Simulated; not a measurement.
**One crystal, many levels of theory: ZrSe2 (2H monolayer)**

Aim: the gap of ZrSe2 (2H monolayer) at several levels of theory on one structure, with the time that each takes.

Program: an electronic-structure code. Level of theory: density functionals, hybrids and G0W0, plane waves, PAW. Results are calculated unless marked as measured.

## 1. Starting point

The cell holds 3 atoms: 1 Zr and 2 Se. Its edges and angles: a = 3.706 Å, b = 3.706 Å, c = 29.900 Å, α = 90.0°, β = 90.0°, γ = 120.0°. Vacuum lies along c.

The structure was relaxed with PBE. The runs that relaxed it are not among those shown. The Coulomb interaction is cut off across the vacuum.

The logs state that the PAW files were generated under PBE.

## 2. PBE on the 6×6×1 mesh

Levels along a band path and on the mesh show where this functional puts the band edges.

This step: DFT, PBE, plane waves, PAW; PAW set soft_1.

input.yaml

```yaml
crystal:
  lattice:
    - [3.706453634, 0.0, 0.0]
    - [-1.853226817, 3.209883005, 0.0]
    - [0.0, 0.0, 29.9]
  atoms:
    - { symbol: Zr, position: [0.3333333333, 0.6666666667, 0.5] }
    - { symbol: Se, position: [0.6666666667, 0.3333333333, 0.5564375631] }
    - { symbol: Se, position: [0.6666666667, 0.3333333333, 0.4435624369] }
  periodic: [true, true, false]
kpoints:
  mp_grid: { grid: [6, 6, 1] }
  band_path:
    path:
      - [0, 0, 0]
      - [0.5, 0, 0]
      - [0.3333333333333, 0.3333333333333, 0]
      - [0, 0, 0]
    npoints: 10
hamiltonian:
  xc: pbe
  pseudopotentials: { kind: paw, paw: { folder: soft_1 } }
scf:
  occupations: { method: fermi_dirac, width: 0.02 }
  n_extra_bands: 5
output:
  eigenvalues: true
  forces: true
  stress: true
  write_density: true
  write_potential: true
  elf: true
  volumetric_format: npy
```

Started as:

```console
$ dft run input.yaml --threads 4 --pin off --max-ram 17510MiB --backend cpu --events-out ev --progress --plain --runs-dir out
```

Numbers of over 12 decimals in the logs are rounded to 6 here.

What it wrote:

```text
scf.n_extra_bands = 5 over 22 filled bands (N_el = 44.0): the run solves 27 bands
Engine: dft, aarch64-unknown-linux-gnu
Pseudopotentials: kind: paw
Pseudopotential: Zr, paw, valence charge 12, recommended cutoff 420 eV (normal), soft_1/Zr.paw
Pseudopotential: Se, paw, valence charge 16, recommended cutoff 420 eV (normal), soft_1/Se.paw
Functional definition: PBE
  parameter kappa = 0.804
  parameter beta = 0.066725
  exchange = pbe_x(kappa = kappa, mu = beta*pi^2/3)
  correlation = pbe_c(beta = beta)
Crystal: 3 atoms, lattice volume = 355.729 Å³
Basis set: ecut = 420 eV, 6999 PW (Γ), exchange–correlation on 50×50×400 points (8 copies of the dense FFT grid, shifted against one another)
Bands: 27, of which v1, the nominal top of the filled ones, is band 22 counted from 1 (21 counted from 0)
Symmetry: 12 space group operations
Space group: P-6m2 (ITA 187), of the structure as read, at distance tolerance 7.1e-5 Å
k-points: 7 of 36 (time reversal used)
Non-local potential: Zr, projectors of the file, l = 0: 3, l = 1: 2, l = 2: 2, l = 3: 1
Non-local potential: Se, projectors of the file, l = 0: 2, l = 1: 2, l = 2: 3, l = 3: 1
PAW form: soft (Blöchl's): semilocal exchange-correlation on the pseudo side does not see the compensation charge
PAW one-centre angular grid: Zr, 590 points (default); XC on 64 Gauss nodes
PAW one-centre angular grid: Se, 590 points (default); XC on 64 Gauss nodes
Initial density: superposition of atomic densities (neutral atoms: chi_scale 0, normalization atom)
Initial wavefunctions: pseudopotential atomic-orbital guess
Functional: x = pbe(κ = 0.804, μ = 0.219515), c = pbe(β = 0.066725)
SCF iter   1: F=—  HF=-15126.159667 eV  |F-HF|=—  |Δ(HF+E_count)|=         —  Δρ=1.80e-2  dr2=1.83e0  ethr=3.10e-3  ⟨swp⟩=13.3  Hψ=1179  notcnv=0
preconditioner: auto → Resta (q_TF=auto, 1.926 Å⁻¹)  ε∞=1.9  [insulator: Δε(μ)=1.320 eV  Ē_g=8.153 eV  σ=0.020 eV  W_gap=1.00  n_scr=18 (ndim 8)  ℏωp=7.9 eV  f_vac=0.757  D(μ)=0.00/eV (n_scr^D=0)  ε∞_Penn≈1.9  vacuum switching on, ρ_ref=4.8e-3 e/Å³]
SCF iter   2: F=—  HF=-15125.758272 eV  |F-HF|=—  |Δ(HF+E_count)|=   4.01e-1  Δρ=8.85e-3  dr2=5.69e-1  ethr=3.10e-3  ⟨swp⟩=4.0  Hψ=420  notcnv=0  defer=7
SCF iter   3: F=—  HF=-15125.707190 eV  |F-HF|=—  |Δ(HF+E_count)|=   5.11e-2  Δρ=5.61e-3  dr2=2.37e-1  ethr=1.29e-3  ⟨swp⟩=3.6  Hψ=339  notcnv=0  defer=7
SCF iter   4: F=—  HF=-15125.674841 eV  |F-HF|=—  |Δ(HF+E_count)|=   3.23e-2  Δρ=1.93e-3  dr2=1.03e-2  ethr=5.38e-4  ⟨swp⟩=3.4  Hψ=356  notcnv=0  defer=6
SCF iter   5: F=—  HF=-15125.675067 eV  |F-HF|=—  |Δ(HF+E_count)|=   2.25e-4  Δρ=2.61e-4  dr2=4.30e-4  ethr=2.34e-5  ⟨swp⟩=3.3  Hψ=366  notcnv=0  defer=6
SCF iter   6: F=—  HF=-15125.675139 eV  |F-HF|=—  |Δ(HF+E_count)|=   7.20e-5  Δρ=1.07e-4  dr2=2.19e-5  ethr=9.78e-7  ⟨swp⟩=3.3  Hψ=371  notcnv=0  defer=6
SCF iter   7: F=—  HF=-15125.675162 eV  |F-HF|=—  |Δ(HF+E_count)|=   2.34e-5  Δρ=1.63e-5  dr2=1.42e-6  ethr=4.97e-8  ⟨swp⟩=4.1  Hψ=479  notcnv=0  defer=6
SCF iter   8: F=-15125.675162 eV  HF=-15125.675162 eV  |F-HF|=2.72e-9  |Δ(HF+E_count)|=   2.68e-7  Δρ=5.91e-6  dr2=7.56e-8  ethr=2.27e-10  ⟨swp⟩=22.3  Hψ=2007  notcnv=0
SCF 1 converged in 8 iterations: F = -15125.675162 eV  dr2 = 7.56e-8
[...]
NSCF: frozen V_eff on 31 k-points
SCF converged after 8 iterations
Free energy (F): -15125.675162 eV
Harris-Foulkes:  -15125.675162 eV  (|F-HF|=2.72e-9)
Internal energy: -15125.675162 eV  (E = F + TS)
E sigma→0 (E₀):  -15125.675162 eV
Fermi energy:    -5.922476 eV
--- Per-component energies (eV) ---
  E_band       = -1527.628532
  E_kinetic    = 536.747126
  E_local      = -90393.301145  (includes V_loc(G=0)·N_el)
  E_nonlocal   = -635.444972
  E_hartree    = 44899.279281
  E_xc         = -325.373014
  E_vxc        = -364.041743  (∫ρ·V_xc dr)
  E_paw        = -7223.628914  (= ΣΔE_a)
  E_vpaw       = -470.174463  (= ΣTr[D̂ρ^β])
  E_aug_tail   = -0.000765  (compensation charges beyond the density's cutoff)
  E_ewald      = 38016.047242
  E_smearing   = -0.000000  (= −TS)
  E_closure    = -0.000000  (closes the sum)
  Σ components = -15125.675162   (vs F -15125.675162, Δ=0.00e0)
--- Forces (eV/Å), atoms counted from 1 ---
  atom   1  Zr     0.00000000    -0.00000000    -0.00000000
  atom   2  Se     0.00000000    -0.00000000    -0.00069336
  atom   3  Se     0.00000000    -0.00000000     0.00069336
  max |Σ_I F_I| component: 7.63e-17 eV/Å
--- 2D stress c σ (N/m, compression-positive) ---
       -0.002934       0.000000       0.000000
        0.000000      -0.002934       0.000000
        0.000000       0.000000       0.000000
  P = ½ c Tr σ = -0.0029 N/m
--- Band table (eV; the first three rows and the last of 7) ---
  k-point 0: bands = [... 18 lower, -7.4938, -6.6790, -6.6003, -6.6003, -4.2903, -2.7575, -2.7575, -2.6267, ... 1 higher]
  k-point 1: bands = [... 18 lower, -7.5617, -7.2824, -7.0136, -6.3892, -4.7492, -2.8733, -2.8367, -2.8148, ... 1 higher]
  k-point 2: bands = [... 18 lower, -8.6397, -7.6268, -6.8844, -6.6372, -5.4702, -2.9096, -2.6155, -2.2528, ... 1 higher]
  k-point 6: bands = [... 18 lower, -8.7587, -8.5635, -7.7989, -6.9168, -4.8085, -3.5147, -1.8066, -1.7622, ... 1 higher]
```

The job ended after 3.9 s (4 threads of Arm Neoverse V2, shared host; peak memory 0.64 GiB).

Reading the cycles: dr2 is the Hartree energy of the density residual (eV), the measure of convergence; HF is the Harris–Foulkes estimate of the energy, which meets the free energy F at convergence.

This step gave:

```
filled bands                    : 22
gap                             : 0.7959 eV
valence top at                  : k = (0.100, 0.100, 0.000)
conduction bottom at            : k = (0.400, 0.000, 0.000)
least direct gap                : 1.096 eV
cell height                     : 29.9 Å
thickness between outer atoms   : 3.375 Å
ionisation potential (top face) : 6.308 eV
electron affinity (top face)    : 5.512 eV
```

Over mesh and path the gap is 0.796 eV, from k = (0.100, 0.100, 0.000) to k = (0.400, 0.000, 0.000). The least direct gap found is 1.096 eV, at k = (0.167, 0.167, 0.000). On the 6×6×1 mesh alone the same run gives 0.909 eV, so that mesh misses an edge of PBE: 0.909 − 0.796 = +0.113 eV.

## 3. PBE+SOC on the 9×9×1 mesh

This run has two-component orbitals with spin-orbit coupling.

This step: DFT, PBE with spin-orbit coupling, plane waves, PAW; PAW set soft_1.

input.yaml: that of step 2 with these lines changed.

```diff
@@ -11,3 +11,3 @@
 kpoints:
-  mp_grid: { grid: [6, 6, 1] }
+  mp_grid: { grid: [9, 9, 1] }
   band_path:
@@ -21,6 +21,9 @@
   xc: pbe
-  pseudopotentials: { kind: paw, paw: { folder: soft_1 } }
+  pseudopotentials: { kind: paw_fr, paw: { folder: soft_1 } }
 scf:
   occupations: { method: fermi_dirac, width: 0.02 }
-  n_extra_bands: 5
+  n_extra_bands: 10
+magnetization:
+  noncollinear: true
+  spin_orbit: true
 output:
@@ -29,5 +32 @@
   stress: true
-  write_density: true
-  write_potential: true
-  elf: true
-  volumetric_format: npy
```

What it wrote:

```text
[...]
non-collinear run that drives no moment, with spin-orbit: no starting moment large enough to seed its density (crystal.atoms[].spin), no starting occupations that ask for one, no magnetisation constraint and no magnetic field, so the semilocal B_xc is pinned to zero
Crystal: 3 atoms, lattice volume = 355.729 Å³
Basis set: ecut = 420 eV, 6999 PW (Γ), exchange–correlation on 50×50×400 points (8 copies of the dense FFT grid, shifted against one another)
Bands: 54, of which v1, the nominal top of the filled ones, is band 44 counted from 1 (43 counted from 0)
Symmetry: 12 space group operations + 12 with time reversal
[...]
k-points: 12 of 81 (time reversal used)
Projection manifold: j_resolved (fully-relativistic pseudo-atomic orbitals)
[...]
Fermi energy:    -5.873386 eV
[...]
--- Forces (eV/Å), atoms counted from 1 ---
  atom   1  Zr     0.00000000    -0.00000000    -0.00000000
  atom   2  Se     0.00000000    -0.00000000     0.01033250
  atom   3  Se     0.00000000    -0.00000000    -0.01033250
  max |Σ_I F_I| component: 8.85e-17 eV/Å
--- 2D stress c σ (N/m, compression-positive) ---
       -0.048510       0.000000       0.000000
       -0.000000      -0.048510       0.000000
        0.000000       0.000000       0.000000
  P = ½ c Tr σ = -0.0485 N/m
--- Band table (eV; the first three rows and the last of 12) ---
  k-point 0: bands = [... 40 lower, -6.6616, -6.6616, -6.4896, -6.4896, -4.2798, -4.2798, -2.8258, -2.8258, ... 6 higher]
  k-point 1: bands = [... 40 lower, -6.8016, -6.8016, -6.3552, -6.3552, -4.4855, -4.4855, -2.8956, -2.8956, ... 6 higher]
  k-point 2: bands = [... 40 lower, -7.1585, -7.1585, -6.4521, -6.4521, -5.0369, -5.0369, -2.8881, -2.8881, ... 6 higher]
  k-point 11: bands = [... 40 lower, -7.8915, -7.6930, -6.9172, -6.9065, -4.8614, -4.7367, -3.5119, -3.5017, ... 6 higher]
[key lines of the parts left out:]
SCF converged after 9 iterations
Magnetization: |M| = 0.0000 μB,  M = (+0.0000, +0.0000, +0.0000) μB
Free energy (F): -15126.866641 eV
```

Elapsed: 34 s, on 4 threads; peak memory 1.7 GiB; 2.2 min of CPU time.

This step gave:

```yaml
filled_bands: 44
gap: 0.7462 eV
valence_top_at: k = (0.111, 0.111, 0.000)
conduction_bottom_at: k = (0.400, 0.000, 0.000)
least_direct_gap: 1.027 eV
cell_height: 29.9 Å
thickness_between_outer_atoms: 3.375 Å
ionisation_potential_top_face: 6.249 eV
electron_affinity_top_face: 5.503 eV
```

Over mesh and path the gap is 0.746 eV, from k = (0.111, 0.111, 0.000) to k = (0.400, 0.000, 0.000). The least direct gap found is 1.027 eV, at k = (0.167, 0.167, 0.000). On the 9×9×1 mesh alone the same run gives 0.774 eV, so that mesh misses an edge of PBE+SOC: 0.774 − 0.746 = +0.028 eV. PBE+SOC against PBE: 0.746 − 0.796 = −0.050 eV. The runs also differ in mesh (6×6×1 and 9×9×1), and the valence top lies at another k point, so how much of this comes from spin-orbit coupling alone is not known.

## 4. HSE06 on the 6×6×1 mesh

HSE06 mixes in a quarter of exact exchange at short range.

This step: DFT, HSE06, plane waves, PAW; PAW set soft_1.

input.yaml

```yaml
crystal:
  lattice:
    - [3.706453634, 0.0, 0.0]
    - [-1.853226817, 3.209883005, 0.0]
    - [0.0, 0.0, 29.9]
  atoms:
    - { symbol: Zr, position: [0.3333333333, 0.6666666667, 0.5] }
    - { symbol: Se, position: [0.6666666667, 0.3333333333, 0.5564375631] }
    - { symbol: Se, position: [0.6666666667, 0.3333333333, 0.4435624369] }
  periodic: [true, true, false]
kpoints:
  mp_grid: { grid: [6, 6, 1] }
  band_path:
    path:
      - [0.0, 0.0, 0.0]
      - [0.5, 0.0, 0.0]
      - [0.3333333333, 0.3333333333, 0.0]
      - [0.1, 0.1, 0.0]
      - [0.4, 0.0, 0.0]
      - [0.1666666667, 0.1666666667, 0.0]
    npoints: 1
hamiltonian:
  xc: hse06
  pseudopotentials: { kind: paw, paw: { folder: soft_1 } }
scf:
  occupations: { method: fixed }
  n_extra_bands: 5
  convergence: { dr2_threshold: 1.0e-10 }
output:
  eigenvalues: true
```

What it wrote:

```text
[...]
davidson cushion auto → on  (no smearing: the cushion is to keep the highest requested band from converging to the state above it; pin scf.eigensolver.cushion to override)
Crystal: 3 atoms, lattice volume = 355.729 Å³
Basis set: ecut = 420 eV, 6999 PW (Γ)
Bands: 27, of which v1, the nominal top of the filled ones, is band 22 counted from 1 (21 counted from 0)
Symmetry: 12 space group operations
[...]
k-points: 7 of 36 (time reversal used)
[...]
k-point 0: bands = [... 18 lower, -8.1923, -7.3428, -7.2466, -7.2466, -3.9753, -2.5849, -2.5849, -2.3060, ... 1 higher]
  k-point 1: bands = [... 18 lower, -8.3160, -7.9752, -7.7090, -7.0452, -4.5049, -2.6823, -2.4995, -2.4956, ... 1 higher]
  k-point 2: bands = [... 18 lower, -9.5293, -8.4056, -7.5750, -7.3192, -5.3439, -2.5545, -2.1793, -1.9966, ... 1 higher]
  k-point 6: bands = [... 18 lower, -9.6558, -9.4544, -8.6129, -7.6394, -4.6240, -3.1103, -1.4740, -1.3542, ... 1 higher]
  the weakly bound empty levels are not read free of the cell's end (exact_exchange)
[key lines of the parts left out:]
Free energy (F): -15131.228711 eV
Fermi energy:    -7.044558 eV
```

Wall time 84 s (4 threads); peak memory 4.9 GiB; 5.3 min of CPU time.

Numbers from this step:

| Quantity | Value |
| --- | --- |
| gap | 1.534 eV |
| valence top at | k = (0.100, 0.100, 0.000) |
| conduction bottom at | k = (0.400, 0.000, 0.000) |
| least direct gap | 1.933 eV |
| ionisation potential (top face) | 6.959 eV |
| electron affinity (top face) | 5.425 eV |
| exact-exchange fraction | 0.25 |

Over mesh and listed points the gap is 1.534 eV, from k = (0.100, 0.100, 0.000) to k = (0.400, 0.000, 0.000). The least direct gap found is 1.933 eV, at k = (0.167, 0.167, 0.000). On the 6×6×1 mesh alone the same run gives 1.642 eV, so that mesh misses an edge of HSE06: 1.642 − 1.534 = +0.108 eV. HSE06 against PBE: 1.534 − 0.796 = +0.738 eV, with the same mesh, files and cutoff, and both edges at the same k points.

## 5. PBE0 on the 6×6×1 mesh

PBE0 mixes in a quarter of exact exchange at all distances.

This step: DFT, PBE0, plane waves, PAW; PAW set soft_1.

input.yaml: that of step 4 with these lines changed.

```diff
@@ -22,3 +22,3 @@
 hamiltonian:
-  xc: hse06
+  xc: pbe0
   pseudopotentials: { kind: paw, paw: { folder: soft_1 } }
@@ -27,3 +27,2 @@
   n_extra_bands: 5
-  convergence: { dr2_threshold: 1.0e-10 }
 output:
```

What it wrote:

```text
[...]
Crystal: 3 atoms, lattice volume = 355.729 Å³
Basis set: ecut = 420 eV, 6999 PW (Γ)
Bands: 27, of which v1, the nominal top of the filled ones, is band 22 counted from 1 (21 counted from 0)
Symmetry: 12 space group operations
[...]
k-points: 7 of 36 (time reversal used)
[...]
k-point 0: bands = [... 18 lower, -8.5769, -7.7118, -7.6006, -7.6006, -3.6100, -2.2375, -2.2375, -1.9288, ... 1 higher]
  k-point 1: bands = [... 18 lower, -8.6994, -8.3533, -8.0760, -7.4045, -4.1449, -2.3389, -2.1282, -2.1268, ... 1 higher]
  k-point 2: bands = [... 18 lower, -9.9323, -8.7903, -7.9357, -7.6912, -5.0053, -2.1855, -1.8057, -1.6397, ... 1 higher]
  k-point 6: bands = [... 18 lower, -10.0656, -9.8490, -9.0042, -8.0222, -4.2587, -2.7386, -1.1110, -0.9772, ... 1 higher]
  the weakly bound empty levels are not read free of the cell's end (exact_exchange)
[key lines of the parts left out:]
Free energy (F): -15130.811599 eV
Fermi energy:    -7.404472 eV
```

Run time: 83 s. Hardware: 4 threads; peak memory 4.9 GiB.

Numbers from this step:

- gap: 2.219 eV
- valence top at: k = (0.100, 0.100, 0.000)
- conduction bottom at: k = (0.400, 0.000, 0.000)
- least direct gap: 2.645 eV
- ionisation potential (top face): 7.313 eV
- electron affinity (top face): 5.094 eV
- exact-exchange fraction: 0.25

Over mesh and listed points the gap is 2.219 eV, from k = (0.100, 0.100, 0.000) to k = (0.400, 0.000, 0.000). The least direct gap found is 2.645 eV, at k = (0.167, 0.167, 0.000). On the 6×6×1 mesh alone the same run gives 2.330 eV, so that mesh misses an edge of PBE0: 2.330 − 2.219 = +0.111 eV. PBE0 against HSE06: 2.219 − 1.534 = +0.685 eV, with the same mesh, files and cutoff, and both edges at the same k points.

## 6. G0W0@PBE, 6×6×1 mesh, 689 empty bands, screening to 90 eV, PAW set soft_1 files

G0W0 replaces the xc potential by a self-energy built once from the orbitals of the start. Levels are corrected in the window of bands that the input names, at points of the mesh.

This step: G0W0 on PBE, plane waves, PAW; PAW set soft_1.

input.yaml

```yaml
crystal:
  lattice:
    - [3.706453634, 0.0, 0.0]
    - [-1.853226817, 3.209883005, 0.0]
    - [0.0, 0.0, 29.9]
  atoms:
    - { symbol: Zr, position: [0.3333333333, 0.6666666667, 0.5] }
    - { symbol: Se, position: [0.6666666667, 0.3333333333, 0.5564375631] }
    - { symbol: Se, position: [0.6666666667, 0.3333333333, 0.4435624369] }
  periodic: [true, true, false]
kpoints:
  mp_grid: { grid: [6, 6, 1] }
hamiltonian:
  xc: pbe
  pseudopotentials: { kind: paw, paw: { folder: soft_1 } }
scf:
  occupations: { method: fixed }
  convergence: { dr2_threshold: 1.0e-10 }
gw:
  n_empty_bands: 689
  ecut_chi: 90.0
  qp_bands: [v2, c2]
  qp_kpoints: band_edges
  screening: { model: contour_deformation }
```

What it wrote:

```text
[...]
Crystal: 3 atoms, lattice volume = 355.729 Å³
Basis set: ecut = 420 eV, 6999 PW (Γ)
Bands: 27, of which v1, the nominal top of the filled ones, is band 22 counted from 1 (21 counted from 0)
Symmetry: 12 space group operations
[...]
k-points: 7 of 36 (time reversal used)
[...]
1    24     -2.8734   -11.0481    -4.2162   -15.9109  0.7102    -2.1908    -2.2268  root
[...]
6    21     -7.7991   -16.9330     2.4053   -13.8988  0.6431    -8.4299    -8.4281  root
     6    22     -6.9170   -17.6494     1.9463   -15.1524  0.6736    -7.4960    -7.4676  root
     6    23     -4.8087    -9.9179    -4.7070   -15.1664  0.6835    -4.2398    -4.2672  root
     6    24     -3.5149    -9.7617    -5.7479   -16.1621  0.7487    -2.8456    -2.8625  root
[key lines of the parts left out:]
SCF converged after 10 iterations
Free energy (F): -15125.675146 eV
Fermi energy:    -6.379630 eV
```

Wall time 11 min (4 threads); peak memory 8.7 GiB; 41 min of CPU time.

Numbers from this step:

- bands summed: 711
- plane waves in the screening matrix: 665
- G0W0 gap over the corrected points: 1.935 eV
- k of the valence top: 0.1667, 0.1667, 0
- k of the conduction bottom: 0, -0.5, 0
- starting gap on the mesh: 0.9092 eV
- Z at the valence top: 0.6936
- Z at the conduction bottom: 0.7050
- least direct G0W0 gap over the corrected points: 2.230 eV

Over all 7 irreducible mesh points the G0W0 gap is 1.935 eV, from k = (0.167, 0.167, 0.000) to k = (0.000, -0.500, 0.000). The PBE gap of this run on the mesh is 0.909 eV. Other states bound it: the two that bound the G0W0 gap lie 0.921 eV apart in PBE, so state for state the correction is 1.935 − 0.921 = +1.014 eV, while gap against gap it is 1.935 − 0.909 = +1.026 eV.

(Part 1 of 2 ends here.)

[Paths, hosts, dates, memory and timing lines, banners, echoed tables and standing remarks are left out of the program output.]

[Logs are printed without paths, hosts, clocks, repeated set-up lines and the standing remarks that a program may print on its own settings, such as how far it seeks lower states.]

[Runs of the session that timed out or met a known fault of the program may be left out.]

[Cells called generated may have been cut or substituted from an entry of the Crystallography Open Database or the Materials Project.]

[Hosts, paths, dates, database ids (printed as entryN), source tags and the programs' standing remarks are cut or masked in the printed files.]
